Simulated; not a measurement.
## CrW2 in the C11b ordering: electron–phonon coupling and resistivity

Wanted: the electron–phonon coupling λ, α²F(ω) and the phonon-limited resistivity of CrW2 in the C11b ordering, on meshes from cheap to dear.

Main program and level: unnamed code; DFT LDA, scalar-relativistic, plane waves, PAW.

The structure was built from a prototype and need not be the compound's stable phase.

### 1. The starting structure

The structure is tetragonal, space group I4/mmm (No. 139). Conventional cell: a = 3.072 Å, b = 3.072 Å, c = 9.217 Å, α = 90.00°, β = 90.00°, γ = 90.00°. Nearest to Cr lie 8 W at 2.66 Å. W has 4 Cr at 2.66 Å and 4 W at 2.66 Å nearest. Farther neighbours are not listed.

### 2. Rough relaxation

The start is far from rest, so a relaxation with loose thresholds does the first part.

Contents of input.yaml:

```yaml
crystal:
  lattice:
    - [3.07228, 0.0, 0.0]
    - [0.0, 3.07228, 0.0]
    - [1.53614, 1.53614, 4.60842]
  atoms:
    - { symbol: Cr, position: [0.0, 0.0, 0.0] }
    - { symbol: W, position: [0.66666667, 0.66666667, 0.66666667] }
    - { symbol: W, position: [0.33333333, 0.33333333, 0.33333333] }
kpoints:
  mp_grid: { grid: [6, 6, 6] }
hamiltonian:
  xc: lda
scf:
  occupations: { method: gaussian, width: 0.1 }
output:
  forces: true
  stress: true
  eigenvalues: true
relax:
  adjacent_minimum: "off"
  f_tol: 0.05
  max_steps: 80
  cell: { stress_tol: 0.5 }
```

Command:

```sh
> dft run input.yaml --threads 4 --pin off --max-ram 8192MiB --backend cpu --events-out ev --progress --plain --runs-dir out
```

Numbers of over 12 decimals in the logs are rounded to 6 here.

Log:

```text
The last accepted step is kept in <dir> (removed where the run ends without a failure and the disk answers)
Engine: dft, x86_64-unknown-linux-gnu
Pseudopotentials: kind: paw
Pseudopotential: Cr, paw, valence charge 14, recommended cutoff 420 eV (normal), Cr.paw
Pseudopotential: W, paw, valence charge 14, recommended cutoff 420 eV (normal), W.paw
Functional definition: SPW92
  exchange = slater_x
  correlation = pw_c
Crystal: 3 atoms, lattice volume = 43.498 Å³
Basis set: ecut = 420 eV, 859 PW (Γ)
Bands: 26, of which v1, the nominal top of the filled ones, is band 21 counted from 1 (20 counted from 0)
Symmetry: 16 space group operations
Space group: I4/mmm (ITA 139), of the structure as read, at distance tolerance 3.5e-5 Å
k-points: 30 of 216
Non-local potential: Cr, projectors of the file, l = 0: 3, l = 1: 2, l = 2: 3, l = 3: 1
Non-local potential: W, projectors of the file, l = 0: 3, l = 1: 2, l = 2: 2, l = 3: 1
PAW form: soft (Blöchl's): semilocal exchange-correlation on the pseudo side does not see the compensation charge
PAW frozen core: Cr, regenerated for the run's functional, and the local potential with it (the file was generated under x = pbe(κ = 0.804, μ = 0.219515), c = pbe(β = 0.066725))
PAW frozen core: W, regenerated for the run's functional, and the local potential with it (the file was generated under x = pbe(κ = 0.804, μ = 0.219515), c = pbe(β = 0.066725))
PAW one-centre angular grid: Cr, 590 points (default); XC on 64 Gauss nodes
PAW one-centre angular grid: W, 590 points (default); XC on 64 Gauss nodes
Initial density: superposition of atomic densities (neutral atoms: chi_scale 0, normalization atom), corrected by the library's trained network
Initial wavefunctions: pseudopotential atomic-orbital guess
Functional: x = slater, c = lda
SCF iter   1: F=—  HF=-23582.466366 eV  |F-HF|=—  |Δ(HF+E_count)|=         —  Δρ=1.15e-2  dr2=4.01e-2  ethr=1.77e-3  ⟨swp⟩=4.8  Hψ=3078  notcnv=0
preconditioner: auto → Kerker (q_TF=auto, 2.712 Å⁻¹)  [metal: Δε(μ)=0.024 eV  Ē_g=4.465 eV  σ=0.100 eV  W_gap=0.13  n_scr=10 (ndim 8)  ℏωp=23.9 eV  f_vac=0.000  D(μ)=2.47/eV (n_scr^D=32)]
SCF iter   2: F=—  HF=-23582.463345 eV  |F-HF|=—  |Δ(HF+E_count)|=   3.02e-3  Δρ=5.17e-3  dr2=6.79e-3  ethr=9.54e-5  ⟨swp⟩=1.8  Hψ=1069  notcnv=0
SCF iter   3: F=—  HF=-23582.462476 eV  |F-HF|=—  |Δ(HF+E_count)|=   8.69e-4  Δρ=9.68e-4  dr2=2.55e-4  ethr=1.62e-5  ⟨swp⟩=1.7  Hψ=823  notcnv=0
SCF iter   4: F=—  HF=-23582.462414 eV  |F-HF|=—  |Δ(HF+E_count)|=   6.14e-5  Δρ=2.37e-4  dr2=4.31e-5  ethr=6.08e-7  ⟨swp⟩=2.0  Hψ=988  notcnv=0
SCF iter   5: F=—  HF=-23582.462403 eV  |F-HF|=—  |Δ(HF+E_count)|=   1.12e-5  Δρ=2.52e-5  dr2=4.94e-7  ethr=1.03e-7  ⟨swp⟩=1.6  Hψ=819  notcnv=0
SCF iter   6: F=-23582.462403 eV  HF=-23582.462403 eV  |F-HF|=3.51e-8  |Δ(HF+E_count)|=   4.48e-8  Δρ=9.58e-6  dr2=4.85e-8  ethr=2.38e-10  ⟨swp⟩=7.2  Hψ=3164  notcnv=0
SCF 1 converged in 6 iterations: F = -23582.462403 eV  dr2 = 4.85e-8
  greatest PAW one-centre occupation: 1.000 electrons in one spin orbital (limit 2), on the Cr atom at site 0 (counted from 0), in its partial waves of l = 0
relax step   1: F+E_penalty+E_count = -23582.46240303 eV  Δ(F+E_penalty+E_count) = +0.000e0 eV  max|allowed force component| = 1.170e0 eV/Å  Δτ_max = 0.0000 Å  P = -9.528 GPa  Ω = 43.498 Å³  (6 SCF iters, dr2 threshold 1.00e-7 eV, accepted)
Crystal: 3 atoms, lattice volume = 40.051 Å³
Basis set: ecut = 420 eV, 747 PW (Γ)
Initial density: handed on by an earlier stage of this run
Initial wavefunctions: those handed on with the density
iter 1 solved again at ethr=2.88e-4 eV; its pass at ethr=3.10e-3 eV (dr2=1.21e-1 eV) is discarded
SCF iter   1: F=—  HF=-23582.431572 eV  |F-HF|=—  |Δ(HF+E_count)|=         —  Δρ=1.40e-2  dr2=1.21e-1  ethr=2.88e-4  ⟨swp⟩=1.0  Hψ=4466  notcnv=0
preconditioner: auto → Kerker (q_TF=auto, 2.750 Å⁻¹)  [metal: Δε(μ)=0.015 eV  Ē_g=4.872 eV  σ=0.100 eV  W_gap=0.08  n_scr=10 (ndim 8)  ℏωp=24.9 eV  f_vac=0.000  D(μ)=3.07/eV (n_scr^D=32)]
SCF iter   2: F=—  HF=-23582.425696 eV  |F-HF|=—  |Δ(HF+E_count)|=   5.88e-3  Δρ=8.58e-3  dr2=5.43e-2  ethr=2.87e-4  ⟨swp⟩=1.7  Hψ=816  notcnv=0
SCF iter   3: F=—  HF=-23582.419196 eV  |F-HF|=—  |Δ(HF+E_count)|=   6.50e-3  Δρ=1.02e-3  dr2=5.69e-4  ethr=1.29e-4  ⟨swp⟩=2.2  Hψ=944  notcnv=0
SCF iter   4: F=—  HF=-23582.419189 eV  |F-HF|=—  |Δ(HF+E_count)|=   6.27e-6  Δρ=5.56e-4  dr2=1.11e-4  ethr=1.35e-6  ⟨swp⟩=2.0  Hψ=1117  notcnv=0
SCF iter   5: F=—  HF=-23582.419173 eV  |F-HF|=—  |Δ(HF+E_count)|=   1.67e-5  Δρ=1.28e-4  dr2=1.15e-5  ethr=2.65e-7  ⟨swp⟩=1.9  Hψ=863  notcnv=0
SCF iter   6: F=—  HF=-23582.419171 eV  |F-HF|=—  |Δ(HF+E_count)|=   1.44e-6  Δρ=4.30e-5  dr2=1.50e-6  ethr=2.74e-8  ⟨swp⟩=1.5  Hψ=846  notcnv=0
SCF iter   7: F=-23582.419171 eV  HF=-23582.419171 eV  |F-HF|=7.46e-8  |Δ(HF+E_count)|=   2.23e-7  Δρ=1.23e-5  dr2=7.78e-8  ethr=7.14e-10  ⟨swp⟩=6.1  Hψ=3078  notcnv=0
SCF 2 converged in 7 iterations: F = -23582.419171 eV  dr2 = 7.78e-8
relax step   2: F+E_penalty+E_count = -23582.41917092 eV  Δ(F+E_penalty+E_count) = +4.323e-2 eV  max|allowed force component| = 1.253e0 eV/Å  Δτ_max = 0.0855 Å  P = +15.449 GPa  Ω = 40.051 Å³  energy of the carried Pulay correction = +1.566e-3 eV  (7 SCF iters, dr2 threshold 3.00e-7 eV, rejected (line search))
Crystal: 3 atoms, lattice volume = 42.164 Å³
Basis set: ecut = 420 eV, 795 PW (Γ)
iter 1 solved again at ethr=3.44e-5 eV; its pass at ethr=3.10e-3 eV (dr2=1.45e-2 eV) is discarded
SCF iter   1: F=—  HF=-23582.557254 eV  |F-HF|=—  |Δ(HF+E_count)|=         —  Δρ=5.93e-3  dr2=1.46e-2  ethr=3.44e-5  ⟨swp⟩=1.2  Hψ=4332  notcnv=0
preconditioner: auto → Kerker (q_TF=auto, 2.727 Å⁻¹)  [metal: Δε(μ)=0.031 eV  Ē_g=4.606 eV  σ=0.100 eV  W_gap=0.17  n_scr=10 (ndim 8)  ℏωp=24.3 eV  f_vac=0.000  D(μ)=2.36/eV (n_scr^D=24)]
SCF iter   2: F=—  HF=-23582.556821 eV  |F-HF|=—  |Δ(HF+E_count)|=   4.33e-4  Δρ=3.66e-3  dr2=7.61e-3  ethr=3.44e-5  ⟨swp⟩=1.0  Hψ=780  notcnv=0
SCF iter   3: F=—  HF=-23582.555944 eV  |F-HF|=—  |Δ(HF+E_count)|=   8.76e-4  Δρ=4.87e-4  dr2=1.34e-4  ethr=1.81e-5  ⟨swp⟩=2.0  Hψ=1017  notcnv=0
SCF iter   4: F=—  HF=-23582.555945 eV  |F-HF|=—  |Δ(HF+E_count)|=   1.15e-6  Δρ=1.47e-4  dr2=9.33e-6  ethr=3.19e-7  ⟨swp⟩=2.0  Hψ=1023  notcnv=0
SCF iter   5: F=—  HF=-23582.555963 eV  |F-HF|=—  |Δ(HF+E_count)|=   1.76e-5  Δρ=3.78e-5  dr2=5.86e-7  ethr=2.22e-8  ⟨swp⟩=2.0  Hψ=1032  notcnv=0
SCF iter   6: F=—  HF=-23582.555951 eV  |F-HF|=—  |Δ(HF+E_count)|=   1.22e-5  Δρ=1.43e-5  dr2=9.71e-8  ethr=1.39e-9  ⟨swp⟩=2.0  Hψ=1353  notcnv=0
SCF iter   7: F=—  HF=-23582.555951 eV  |F-HF|=—  |Δ(HF+E_count)|=   8.70e-9  Δρ=4.11e-6  dr2=8.41e-9  ethr=2.31e-10  ⟨swp⟩=2.0  Hψ=890  notcnv=0
SCF iter   8: F=-23582.555951 eV  HF=-23582.555951 eV  |F-HF|=6.55e-11  |Δ(HF+E_count)|=  8.66e-10  Δρ=5.61e-7  dr2=1.07e-10  ethr=7.14e-12  ⟨swp⟩=4.1  Hψ=2464  notcnv=0
SCF 3 converged in 8 iterations: F = -23582.555951 eV  dr2 = 1.07e-10
relax step   3: F+E_penalty+E_count = -23582.55595082 eV  Δ(F+E_penalty+E_count) = -9.355e-2 eV  max|allowed force component| = 1.485e-1 eV/Å  Δτ_max = 0.0470 Å  P = -1.979 GPa  Ω = 42.164 Å³  energy of the carried Pulay correction = +5.910e-4 eV  (8 SCF iters, accepted)
[...]
relax step   4: F+E_penalty+E_count = -23582.55837591 eV  Δ(F+E_penalty+E_count) = -2.425e-3 eV  max|allowed force component| = 1.560e-2 eV/Å  Δτ_max = 0.0063 Å  P = +1.270 GPa  Ω = 41.752 Å³  energy of the carried Pulay correction = +7.774e-4 eV  (6 SCF iters, dr2 threshold 3.00e-7 eV, accepted)
[...]
relax step   5: F+E_penalty+E_count = -23582.56143885 eV  Δ(F+E_penalty+E_count) = -3.063e-3 eV  max|allowed force component| = 9.525e-3 eV/Å  Δτ_max = 0.0007 Å  P = +0.168 GPa  Ω = 41.895 Å³  energy of the carried Pulay correction = +7.124e-4 eV  (6 SCF iters, dr2 threshold 3.00e-7 eV, accepted)
Initial wavefunctions: pseudopotential atomic-orbital guess (no wavefunctions were taken with the density)
iter 1 solved again at ethr=4.40e-8 eV; its pass at ethr=3.10e-3 eV (dr2=1.85e-5 eV) is discarded
SCF iter   1: F=—  HF=-23582.560862 eV  |F-HF|=—  |Δ(HF+E_count)|=         —  Δρ=6.45e-5  dr2=2.36e-7  ethr=4.40e-8  ⟨swp⟩=3.7  Hψ=5013  notcnv=0
preconditioner: auto → Kerker (q_TF=auto, 2.729 Å⁻¹)  [metal: Δε(μ)=0.022 eV  Ē_g=4.641 eV  σ=0.100 eV  W_gap=0.13  n_scr=10 (ndim 8)  ℏωp=24.3 eV  f_vac=0.000  D(μ)=2.47/eV (n_scr^D=32)]
SCF iter   2: F=—  HF=-23582.560863 eV  |F-HF|=—  |Δ(HF+E_count)|=   3.15e-7  Δρ=3.80e-5  dr2=1.80e-7  ethr=5.62e-10  ⟨swp⟩=2.0  Hψ=1353  notcnv=0
SCF iter   3: F=—  HF=-23582.560863 eV  |F-HF|=—  |Δ(HF+E_count)|=   3.04e-8  Δρ=1.00e-5  dr2=1.98e-8  ethr=4.29e-10  ⟨swp⟩=1.0  Hψ=780  notcnv=0
iter 4 did not close the SCF: its close was put off for the readings that it lacked (scf_convergence_deferred on its scf_iter line)
SCF iter   4: F=-23582.560863 eV  HF=-23582.560863 eV  |F-HF|=7.71e-10  |Δ(HF+E_count)|=   4.09e-9  Δρ=1.43e-6  dr2=1.13e-9  ethr=4.72e-11  ⟨swp⟩=2.0  Hψ=903  notcnv=0
iter 5 did not close the SCF: its close was put off for the readings that it lacked (scf_convergence_deferred on its scf_iter line)
SCF iter   5: F=-23582.560863 eV  HF=-23582.560863 eV  |F-HF|=3.31e-10  |Δ(HF+E_count)|=  3.27e-11  Δρ=7.60e-7  dr2=3.30e-10  ethr=2.69e-12  ⟨swp⟩=1.0  Hψ=780  notcnv=0
SCF iter   6: F=-23582.560863 eV  HF=-23582.560863 eV  |F-HF|=1.46e-11  |Δ(HF+E_count)|=  2.91e-11  Δρ=1.08e-7  dr2=7.00e-12  ethr=1.00e-12  ⟨swp⟩=2.0  Hψ=1872  notcnv=0
SCF 6 converged in 6 iterations: F = -23582.560863 eV  dr2 = 7.00e-12
relax step   6: F+E_penalty+E_count = -23582.56086257 eV  Δ(F+E_penalty+E_count) = +5.763e-4 eV  max|allowed force component| = 9.723e-3 eV/Å  Δτ_max = 0.0000 Å  P = +0.145 GPa  Ω = 41.895 Å³  stress off target by 1.85e-1 GPa  SCF on the basis re-selected at this cell (its energy is not comparable with the rows above)  (6 SCF iters)
basis re-selected at this cell: Δ(F+E_penalty+E_count) = +5.763e-4 eV, ΔP = -0.023 GPa vs the last step (what re-selecting the basis moved, of the pressure what is left beyond the Pulay correction that the steps carried, after the strain that the cell walked since its last selection, with what the two solves' SCF thresholds leave and, on support functions, any second-order correction that the steps lacked; it is no m [...]
SCF converged after 6 iterations
Free energy (F): -23582.560863 eV
Harris-Foulkes:  -23582.560863 eV  (|F-HF|=1.46e-11)
Internal energy: -23582.548508 eV  (E = F + TS)
E sigma→0 (E₀):  -23582.554685 eV
Entropy (-TS):   -0.012354 eV (-4.118 meV/atom)
Fermi energy:    22.212220 eV
--- Per-component energies (eV) ---
  E_band       = -276.947609
  E_kinetic    = 1249.734999
  E_local      = -2381.250720  (includes V_loc(G=0)·N_el)
  E_nonlocal   = 96.251243
  E_hartree    = 958.954806
  E_xc         = -671.085208
  E_vxc        = -658.744704  (∫ρ·V_xc dr)
  E_paw        = -17760.526819  (= ΣΔE_a)
  E_vpaw       = -500.848351  (= ΣTr[D̂ρ^β])
  E_aug_tail   = 0.000227  (compensation charges beyond the density's cutoff)
  E_ewald      = -5075.558466
  E_core_change = 0.931431  (= ΣΔE_core)
  E_smearing   = -0.012354  (= −TS)
  E_closure    = -0.000000  (closes the sum)
  Σ components = -23582.560863   (vs F -23582.560863, Δ=0.00e0)
--- Forces (eV/Å), atoms counted from 1 ---
  atom   1  Cr     0.00000000    -0.00000000     0.00000000
  atom   2  W      0.00000000     0.00000000     0.00972344
  atom   3  W      0.00000000     0.00000000    -0.00972344
  max |Σ_I F_I| component: 7.89e-30 eV/Å
--- Stress (GPa, compression-positive) ---
        0.184545       0.000000       0.000000
        0.000000       0.184545       0.000000
        0.000000       0.000000       0.065185
  P = ⅓ Tr σ = 0.1448 GPa (1.448 kbar)
--- Band table (eV; the first three rows and the last of 30) ---
  k-point 0: bands = [... 17 lower, 21.0387, 21.0614, 21.0614, 22.7754, 22.7754, 23.4457, 23.4457, 23.7821, ... 1 higher]
  k-point 1: bands = [... 17 lower, 21.0358, 21.0358, 21.1459, 22.0460, 22.0460, 23.4952, 23.7708, 23.8245, ... 1 higher]
  k-point 2: bands = [... 17 lower, 20.9935, 20.9935, 21.4248, 21.4248, 21.4308, 22.6372, 23.1513, 23.7725, ... 1 higher]
  k-point 29: bands = [... 17 lower, 19.6942, 19.8734, 21.5880, 22.6725, 23.0548, 23.1106, 24.3953, 25.9721, ... 1 higher]
--- Relaxed structure (5 steps of the walk, 4 accepted, 1 SCFs on fresh bases) ---
  F+E_penalty+E_count = -23582.56086257 eV   max|allowed force component| = 9.723e-3 eV/Å   (the final SCF, on the basis selected at the relaxed cell)
  cell:  # Å, volume = 41.8950 Å³
    - [3.032673, 0, 0.0]
    - [0, 3.032673, 0.0]
    - [1.516337, 1.516337, 4.555232]
  atoms:
    - { symbol: Cr, position: [0, 0, 0.0] }
    - { symbol: W, position: [0.662168, 0.662168, 0.675663] }
    - { symbol: W, position: [0.337832, 0.337832, 0.324337] }
```

The job ended after 3.2 s (4 threads of Intel Xeon Platinum 8375C at 2.90GHz (Ice Lake), shared host; peak memory 0.43 GiB).

This run has no spin polarisation, although Cr can carry a moment.

Relaxation path:

| step | energy less that of the first step (eV) | largest force component (eV/Å) | pressure (GPa) | volume (Å³) |
| --- | --- | --- | --- | --- |
| 1 | 0.0000 | 1.1698 | -9.53 | 43.50 |
| 2 | 0.0432 | 1.2526 | 15.45 | 40.05 |
| 3 | -0.0935 | 0.1485 | -1.98 | 42.16 |
| 4 | -0.0960 | 0.0156 | 1.27 | 41.75 |
| 5 | -0.0990 | 0.0095 | 0.17 | 41.89 |
| 6* | -0.0985 | 0.0097 | 0.14 | 41.89 |

Relaxation steps marked * repeat the geometry before them on a plane-wave basis chosen anew for their cell, so energy and pressure can jump there. Relaxation step 2 was tried and not accepted.

The run keeps the 16 symmetry operations that it works with, so distortions that break them were not tested.

| conventional cell, symmetrised | before | after | change |
| --- | --- | --- | --- |
| a (Å) | 3.072 | 3.033 | -1.3 % |
| b (Å) | 3.072 | 3.033 | -1.3 % |
| c (Å) | 9.217 | 9.110 | -1.2 % |
| volume (Å³/atom) | 14.50 | 13.96 | -3.7 % |

The atoms that moved most (Å, as changes of fractional coordinates times the final cell):

| atom | dx | dy | dz | length |
| --- | --- | --- | --- | --- |
| W3 | 0.000 | 0.000 | -0.041 | 0.041 |
| W2 | 0.000 | 0.000 | 0.041 | 0.041 |

The relaxed structure:

```
Cr W
1.0
     3.03267    0.00000    0.00000
     0.00000    3.03267    0.00000
     1.51634    1.51634    4.55523
Cr W
1 2
Direct
  0.00000 0.00000 0.00000
  0.66217 0.66217 0.67566
  0.33783 0.33783 0.32434
```

Numbers from this step:

| Item | Value |
| --- | --- |
| pressure | 0.1448 GPa |
| volume per atom | 13.96 Å³ |
| metallic on mesh | yes |
| gap on the k-mesh | 0 eV |

The largest force is now 0.0097 eV/Å and the largest stress component 0.18 GPa.

### 3. Relaxing cell and atoms

The structure is brought to rest under this functional.

input.yaml, the sections that differ from step 2:

```yaml
crystal:
  lattice:
    - [3.0326732695, 0.0, 0.0]
    - [0.0, 3.0326732695, 0.0]
    - [1.5163366348, 1.5163366348, 4.5552317678]
  atoms:
    - { symbol: Cr, position: [0.0, 0.0, 0.0] }
    - { symbol: W, position: [0.6621683043, 0.6621683043, 0.6756633913] }
    - { symbol: W, position: [0.3378316957, 0.3378316957, 0.3243366087] }
kpoints:
  mp_grid: { grid: [10, 10, 10] }
relax:
  adjacent_minimum: "off"
  f_tol: 0.005
  max_steps: 80
  cell: { stress_tol: 0.05 }
# hamiltonian, scf, output: as in step 2
```

Log:

```text
[the first part of the log is left out]
  E_paw        = -17760.515247  (= ΣΔE_a)
  E_vpaw       = -500.838006  (= ΣTr[D̂ρ^β])
  E_aug_tail   = 0.000227  (compensation charges beyond the density's cutoff)
  E_ewald      = -5074.852147
  E_core_change = 0.931431  (= ΣΔE_core)
  E_smearing   = -0.008012  (= −TS)
  E_closure    = 0.000000  (closes the sum)
  Σ components = -23582.551425   (vs F -23582.551425, Δ=0.00e0)
--- Forces (eV/Å), atoms counted from 1 ---
  atom   1  Cr    -0.00000000     0.00000000     0.00000000
[...]
0.000000       0.000000       0.008112
  P = ⅓ Tr σ = -0.0171 GPa (-0.171 kbar)
--- Band table (eV; the first three rows and the last of 102) ---
[...]
--- Relaxed structure (3 steps of the walk, 2 accepted, 1 SCFs on fresh bases) ---
[...]
cell:  # Å, volume = 41.9015 Å³
    - [3.036833, 0, -1.6666699368879934e-11]
    - [0, 3.036833, -1.6666699867906527e-11]
    - [1.518416, 1.518416, 4.543476]
  atoms:
    - { symbol: Cr, position: [0, 0, 0] }
    - { symbol: W, position: [0.661750, 0.661750, 0.676499] }
    - { symbol: W, position: [0.338250, 0.338250, 0.323501] }
```

It took 5.3 s on 4 threads; peak memory 0.49 GiB; 19 s of CPU time.

Relaxation path:

| step | energy less that of the first step (eV) | largest force component (eV/Å) | pressure (GPa) | volume (Å³) |
| --- | --- | --- | --- | --- |
| 1 | 0.0000 | 0.1347 | 0.13 | 41.89 |
| 2 | 0.0035 | 0.1994 | -0.61 | 41.97 |
| 3 | -0.0010 | 0.0012 | -0.02 | 41.90 |
| 4 | -0.0010 | 0.0012 | -0.02 | 41.90 |

The log counts 1 steps on a newly chosen plane-wave basis, not all of them marked here; energy and pressure can jump at such steps. Relaxation step 2 was tried and not accepted.

| conventional cell, symmetrised | before | after | change |
| --- | --- | --- | --- |
| a (Å) | 3.033 | 3.037 | +0.1 % |
| b (Å) | 3.033 | 3.037 | +0.1 % |
| c (Å) | 9.110 | 9.087 | -0.3 % |
| volume (Å³/atom) | 13.96 | 13.97 | +0.0 % |

The relaxed structure:

```cif
data_structure
_symmetry_space_group_name_H-M 'P 1'
_symmetry_Int_Tables_number 1
_cell_length_a 3.0368
_cell_length_b 3.0368
_cell_length_c 5.0254
_cell_angle_alpha 72.413
_cell_angle_beta 72.413
_cell_angle_gamma 90.000
_cell_volume 41.90
loop_
_atom_site_label
_atom_site_type_symbol
_atom_site_fract_x
_atom_site_fract_y
_atom_site_fract_z
_atom_site_occupancy
Cr1 Cr 0.00000 0.00000 0.00000 1
W2 W 0.66175 0.66175 0.67650 1
W3 W 0.33825 0.33825 0.32350 1
```

This step gave:

```yaml
pressure: -0.01707 GPa
volume_per_atom: 13.97 Å³
```

The largest force is now 0.0012 eV/Å and the largest stress component 0.030 GPa.

### 4. Tight relaxation

Phonons are second derivatives about the minimum, so the remaining forces must be small: the thresholds are tightened.

Contents of input.yaml:

```yaml
crystal:
  lattice:
    - [3.0368329882, 0.0, 0.0]
    - [0.0, 3.0368329882, 0.0]
    - [1.5184164941, 1.5184164941, 4.5434762996]
  atoms:
    - { symbol: Cr, position: [0.0, 0.0, 0.0] }
    - { symbol: W, position: [0.6617504083, 0.6617504083, 0.6764991834] }
    - { symbol: W, position: [0.3382495917, 0.3382495917, 0.3235008166] }
kpoints:
  mp_grid: { grid: [10, 10, 10] }
hamiltonian:
  xc: lda
scf:
  occupations: { method: methfessel_paxton, width: 0.2 }
output:
  forces: true
  stress: true
  eigenvalues: true
relax:
  adjacent_minimum: "off"
  f_tol: 0.001
  max_steps: 60
  cell: { stress_tol: 0.01 }
```

Log:

```text
[the first part of the log is left out]
  E_paw        = -17760.509521  (= ΣΔE_a)
  E_vpaw       = -500.831018  (= ΣTr[D̂ρ^β])
  E_aug_tail   = 0.000227  (compensation charges beyond the density's cutoff)
  E_ewald      = -5074.899585
  E_core_change = 0.931431  (= ΣΔE_core)
  E_smearing   = 0.001174  (= −TS)
  E_closure    = 0.000000  (closes the sum)
  Σ components = -23582.546619   (vs F -23582.546619, Δ=0.00e0)
--- Forces (eV/Å), atoms counted from 1 ---
  atom   1  Cr    -0.00000000    -0.00000000     0.00000000
[...]
0.000000       0.005429       0.000000
        0.000000       0.000000       0.001827
  P = ⅓ Tr σ = 0.0042 GPa (0.042 kbar)
--- Band table (eV; the first three rows and the last of 102) ---
[...]
--- Relaxed structure (3 steps of the walk, 2 accepted, 1 SCFs on fresh bases) ---
[...]
cell:  # Å, volume = 41.8995 Å³
    - [3.036754, 0.0, 0.0]
    - [0.0, 3.036754, 0.0]
    - [1.518377, 1.518377, 4.543494]
  atoms:
    - { symbol: Cr, position: [0, 0, 0.0] }
    - { symbol: W, position: [0.661721, 0.661721, 0.676559] }
    - { symbol: W, position: [0.338279, 0.338279, 0.323441] }
```

It took 5 s on 4 threads; peak memory 0.51 GiB; 18 s of CPU time.

Little changed from the start: no atom moved by 0.005 Å and no cell edge by 0.1 %.

Numbers from this step:

```
pressure : 0.004229 GPa
```

The largest force is now 5.2e-4 eV/Å and the largest stress component 0.0054 GPa, small enough for phonons.

(Continued in part 2 of 5.)

[Logs are printed without paths, hosts, clocks, repeated set-up lines and the standing remarks that a program may print on its own settings, such as how far it seeks lower states.]

[Hosts, paths, dates, database ids (printed as entryN), source tags and the programs' standing remarks are cut or masked in the printed files.]
